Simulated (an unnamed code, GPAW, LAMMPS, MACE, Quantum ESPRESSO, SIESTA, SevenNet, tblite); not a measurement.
# Running liquid 62SiO2-17Al2O3-10MgO-10Na2O (mol %) at 2000 K (94 atoms) with GPAW, part 2 of 2

Aim: run liquid 62SiO2-17Al2O3-10MgO-10Na2O (mol %) at 2000 K (94 atoms) in GPAW and see how near its forces come to a plane-wave reference.

Program: GPAW 26.7.0; the method stands at each step. Banners, paths, timers and routine set-up lines are dropped from the logs unmarked, and long logs keep their key lines alone; longer cuts are marked.

So far. Step 3 (PBE, LCAO sz(dzp), h 0.18 Å): Against the first run (18 %), the force difference from the reference is 54 %, with 406 basis functions against 1264: the smaller basis costs accuracy. Step 4 (PBE, grid h 0.18 Å): Against the first run (18 %), the force difference from the reference is 9.1 % (17 SCF steps against 10).

## 5. PBE, LCAO dzp, h 0.18 Å, other mixer settings

Method: Kohn-Sham DFT, PBE, PAW, atomic orbitals (dzp).

run.py reads:

```python
import numpy as np
from ase.io import read
from gpaw import GPAW, FermiDirac, Mixer
from ase.parallel import parprint as print

atoms = read("structure.xyz")
atoms.calc = GPAW(
    mode="lcao",
    basis="dzp",
    h=0.18,
    xc="PBE",
    kpts={"size": (1, 1, 1), "gamma": True},
    occupations=FermiDirac(0.05),
    mixer=Mixer(0.1, 5, 50),
    maxiter=200,
    symmetry={"point_group": False},
    txt="gpaw.txt",
)
energy = atoms.get_potential_energy(force_consistent=True)
forces = atoms.get_forces()
print(f"energy {energy:.6f} eV")
print("forces (eV/A)")
for i, (a, f) in enumerate(zip(atoms, forces)):
    print(f"{i:4d} {a.symbol:2s} {f[0]:10.5f} {f[1]:10.5f} {f[2]:10.5f}")
print(f"Fermi level {atoms.calc.get_fermi_level():.4f} eV")
for k in range(len(atoms.calc.get_ibz_k_points())):
    for s in range(atoms.calc.get_number_of_spins()):
        e = atoms.calc.get_eigenvalues(kpt=k, spin=s)
        n = np.searchsorted(e, atoms.calc.get_fermi_level())
        print(f"k {k} spin {s} levels about the Fermi level:", np.round(e[max(n - 6, 0):n], 4).tolist(), "|", np.round(e[n:n + 6], 4).tolist())
```

structure.xyz reads:

```xyz
94
Lattice="11.04071 0.00000 0.00000 0.00000 11.04071 0.00000 0.00000 0.00000 11.04071" Properties=species:S:1:pos:R:3 pbc="T T T"
[... 94 atom lines left out: the same atoms as in the first run ...]
```

Run with:

```console
$ OMP_NUM_THREADS=1 mpirun -np 2 gpaw python run.py > output.txt
```

What it wrote:

```text
energy -608.110323 eV
forces (eV/A)
   0 Si    1.68479    3.14185   -2.10700
   1 Si    2.03253   -0.38574   -0.65281
   2 Si   -8.70934   -1.02077   -3.47360
   3 Si   -0.58711    7.02132   -0.40664
   4 Si   -4.70171   -4.36678   -1.10508
   5 Si    3.70160    2.73708    1.63610
[...]
91 O     1.08892    2.63336   -1.24473
  92 O     0.14771    0.35713    0.89474
  93 O     5.22583    1.18515    1.53493
Fermi level 3.6646 eV
k 0 spin 0 levels about the Fermi level: [1.7166, 1.9707, 2.4041, 2.6362, 2.8786, 3.0066] | [4.3188, 5.3611, 5.5751, 6.0412, 6.2387, 6.4617]
```

gpaw.txt:

```text
Input parameters:
  mode=LCAO(),
  basis={'default': 'dzp'},
  h=0.18,
  kpts=MonkhorstPack(size=(1, 1, 1), gamma=True),
  maxiter=200,
[... lines left out ...]
  occupations=Occupations(name='fermi-dirac', width=0.05, fixmagmom=False),
[... lines left out ...]
  Fermi-Dirac:
[... lines left out ...]
convergence criteria:
- Maximum [total energy] change in last 3 cyles: 0.0005 eV / valence electron
[... lines left out ...]
Converged in 14 steps
[... lines left out ...]
  Free energy:    -608.110323
[... lines left out ...]
Fermi level: 3.665
[... lines left out ...]
|        ... |               |           |
|        250 |         1.553 |     2.000 |
|        251 |         1.599 |     2.000 |
[...]
|        265 |         6.759 |     0.000 |
|        ... |               |           |
|        313 |        10.331 |     0.000 |
Gap: 1.312 eV
Transition (v -> c):
  (s=0, k=0, n=257, [0.00, 0.00, 0.00]) -> (s=0, k=0, n=258, [0.00, 0.00, 0.00])
No difference between direct/indirect transitions
```

Compared with the plane-wave run:

```
r.m.s. force component                           : 2.424 eV/Å
r.m.s. difference of force components            : 382.6 meV/Å
longest difference of force vectors              : 1285 meV/Å
force difference over r.m.s. force               : 17.55 %
slope of forces against the reference's          : 1.103
correlation of force components                  : 0.9918
gap (highest filled to lowest empty level) : 1.312 eV
gap difference                                   : -0.1468 eV
energy less the same-level run's                 : 0 meV/atom
r.m.s. force difference from the same-level run  : 0.952 meV/Å
```

Against the first run (18 %), the force difference from the reference is 18 % (14 SCF steps against 10): another solver or mixer reaches the same state.

## 6. Side by side

Differences are against the plane-wave reference, forces as r.m.s. over components; share is that over the reference's r.m.s. force, slope the least-squares factor from reference forces to these. Total energies of different programs have different zeros and aren't compared.

```csv
run,"Δ force, r.m.s. (meV/Å)",share (%),slope,Δ gap (eV)
reference,-,-,-,-
"GPAW PBE, LCAO dzp, h 0.18 Å",383,17.6,1.103,-0.147
"GPAW PBE, LCAO sz(dzp), h 0.18 Å (coarse)",1173,53.8,1.221,-0.536
"GPAW PBE, grid h 0.18 Å",198,9.08,1.066,0.026
"GPAW PBE, LCAO dzp, h 0.18 Å, other mixer settings",383,17.6,1.103,-0.147
```

Rows marked coarse were listed beforehand as settings not expected to be converged; some can still land near the reference.

Within one program, basis, potentials and functional, energies share a zero. Each run against its twin at the usual cutoff or grid and solver:

```csv
run,twin,Δ energy (meV/atom),"Δ force, r.m.s. (meV/Å)"
"GPAW PBE, LCAO dzp, h 0.18 Å, other mixer settings","LCAO dzp, h 0.18 Å",0,0.952
```

## 7. Outcome

```yaml
nearest_in_forces: GPAW PBE, grid h 0.18 Å, 9.1 %
```

What this shows: PBE on plane waves or a grid with other potentials, cutoffs or grids, coarse settings apart, differs from the reference by 9.1 % (GPAW PBE, grid h 0.18 Å) of the r.m.s. force; potentials, valence shells or grid differ, and the table alone doesn't part them. The PBE runs in local orbitals, coarse settings apart, differ by 18 % in each run; basis, grid and potentials can all enter. Runs with settings chosen to be coarse differ by 54 % (GPAW PBE, LCAO sz(dzp), h 0.18 Å), their programs' other errors included. GPAW PBE, LCAO dzp, h 0.18 Å stiffens the forces by a factor of 1.10 while following their directions (correlation 0.992); the slopes of the 4 GPAW runs lie between 1.07 and 1.22. At the same functional, gaps differ from the reference's 1.46 eV by between -0.54 and +0.03 eV. The potentials hold different valence shells: 528 electrons in the reference, 516 in GPAW; this bears on differences. The frame stands for 2000 K, but pressures are static and levels are smeared at 580 K. The network of bonds at the start is that of the classical potential that made the cell, and needn't be the one that DFT or experiment would give. The electronic-structure runs sample only Γ, in a cell whose shortest periodic width is 11 Å.

[Also dropped from logs without a mark: logging warnings of Python, and SIESTA's first energy breakdown and zero terms.]

[Logs are printed without paths, hosts, clocks, repeated set-up lines and the standing remarks that a program may print on its own settings, such as how far it seeks lower states.]

[Hosts, paths, dates, database ids (printed as entryN), source tags and the programs' standing remarks are cut or masked in the printed files.]

[This study's Quantum ESPRESSO runs used version 7.5.]
